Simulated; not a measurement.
# Calculated records

## Structural relaxation of AlN/GaN superlattice along [0001] (64 atoms)

The cell holds 64 atoms: 24 Al, 32 N and 8 Ga. Cell: a = 6.378 Å, b = 6.378 Å, c = 19.950 Å, α = 90.0°, β = 90.0°, γ = 120.0°. It derives from AlN and GaN. wurtzite lattice with in-plane constant 3.189 A; 3 periods of AlN and 1 of GaN along [0001], 2 x 2 in-plane cells; the two parts stretched along z by 0.9492 and 1.0; every coordinate displaced by a Gaussian of 0.02 A; then relaxed. Regions: AlN, 48 atoms (24 Al and 24 N); GaN, 16 atoms (8 Ga and 8 N). The structure's axis is c.

* method: Kohn-Sham DFT, RPBE, PAW (set soft_1), plane waves
* program: unnamed code
* settings of one run: cutoff 420 eV, 3×3×1 k-mesh, Fermi-Dirac occupations, smearing width 0.025 eV, threads 8, repeats 1×1×1, PAW set soft 1
* cost: 3 runs, 66 s in all on 8 threads of AMD EPYC 9B14 (Zen 4), shared host (the runs of this entry)
* notes: The host structure and its lattice constant were typed by rule, without a check against the phase diagram.
* energy change in the relaxation: -26.04 meV/atom
* r.m.s. displacement: 0.0553 Å
* largest displacement: 0.1283 Å
* free energy per atom: -870.0964 eV/atom
* density: 3.907 g/cm³
* pressure: 2.251 GPa
* r.m.s. force component: 0.00376 eV/Å
* spacing of highest filled and lowest empty level: 2.924 eV
* wall time of the 3 DFT runs: 66 s

Relaxation lowers the energy by 26.0 meV/atom and moves atoms by 0.055 Å r.m.s.; the r.m.s. force component goes from 0.74 to 0.0038 eV/Å. By the final cutoffs no bond was broken or made. From the first step to the last the energy fell by 1.666 eV, and the largest move was 0.13 Å (N28). Judged within 0.08 Å, the space group went from P1 to P3m1.

[Hosts, paths, dates, database ids (printed as entryN), source tags and the programs' standing remarks are cut or masked in the printed files.]
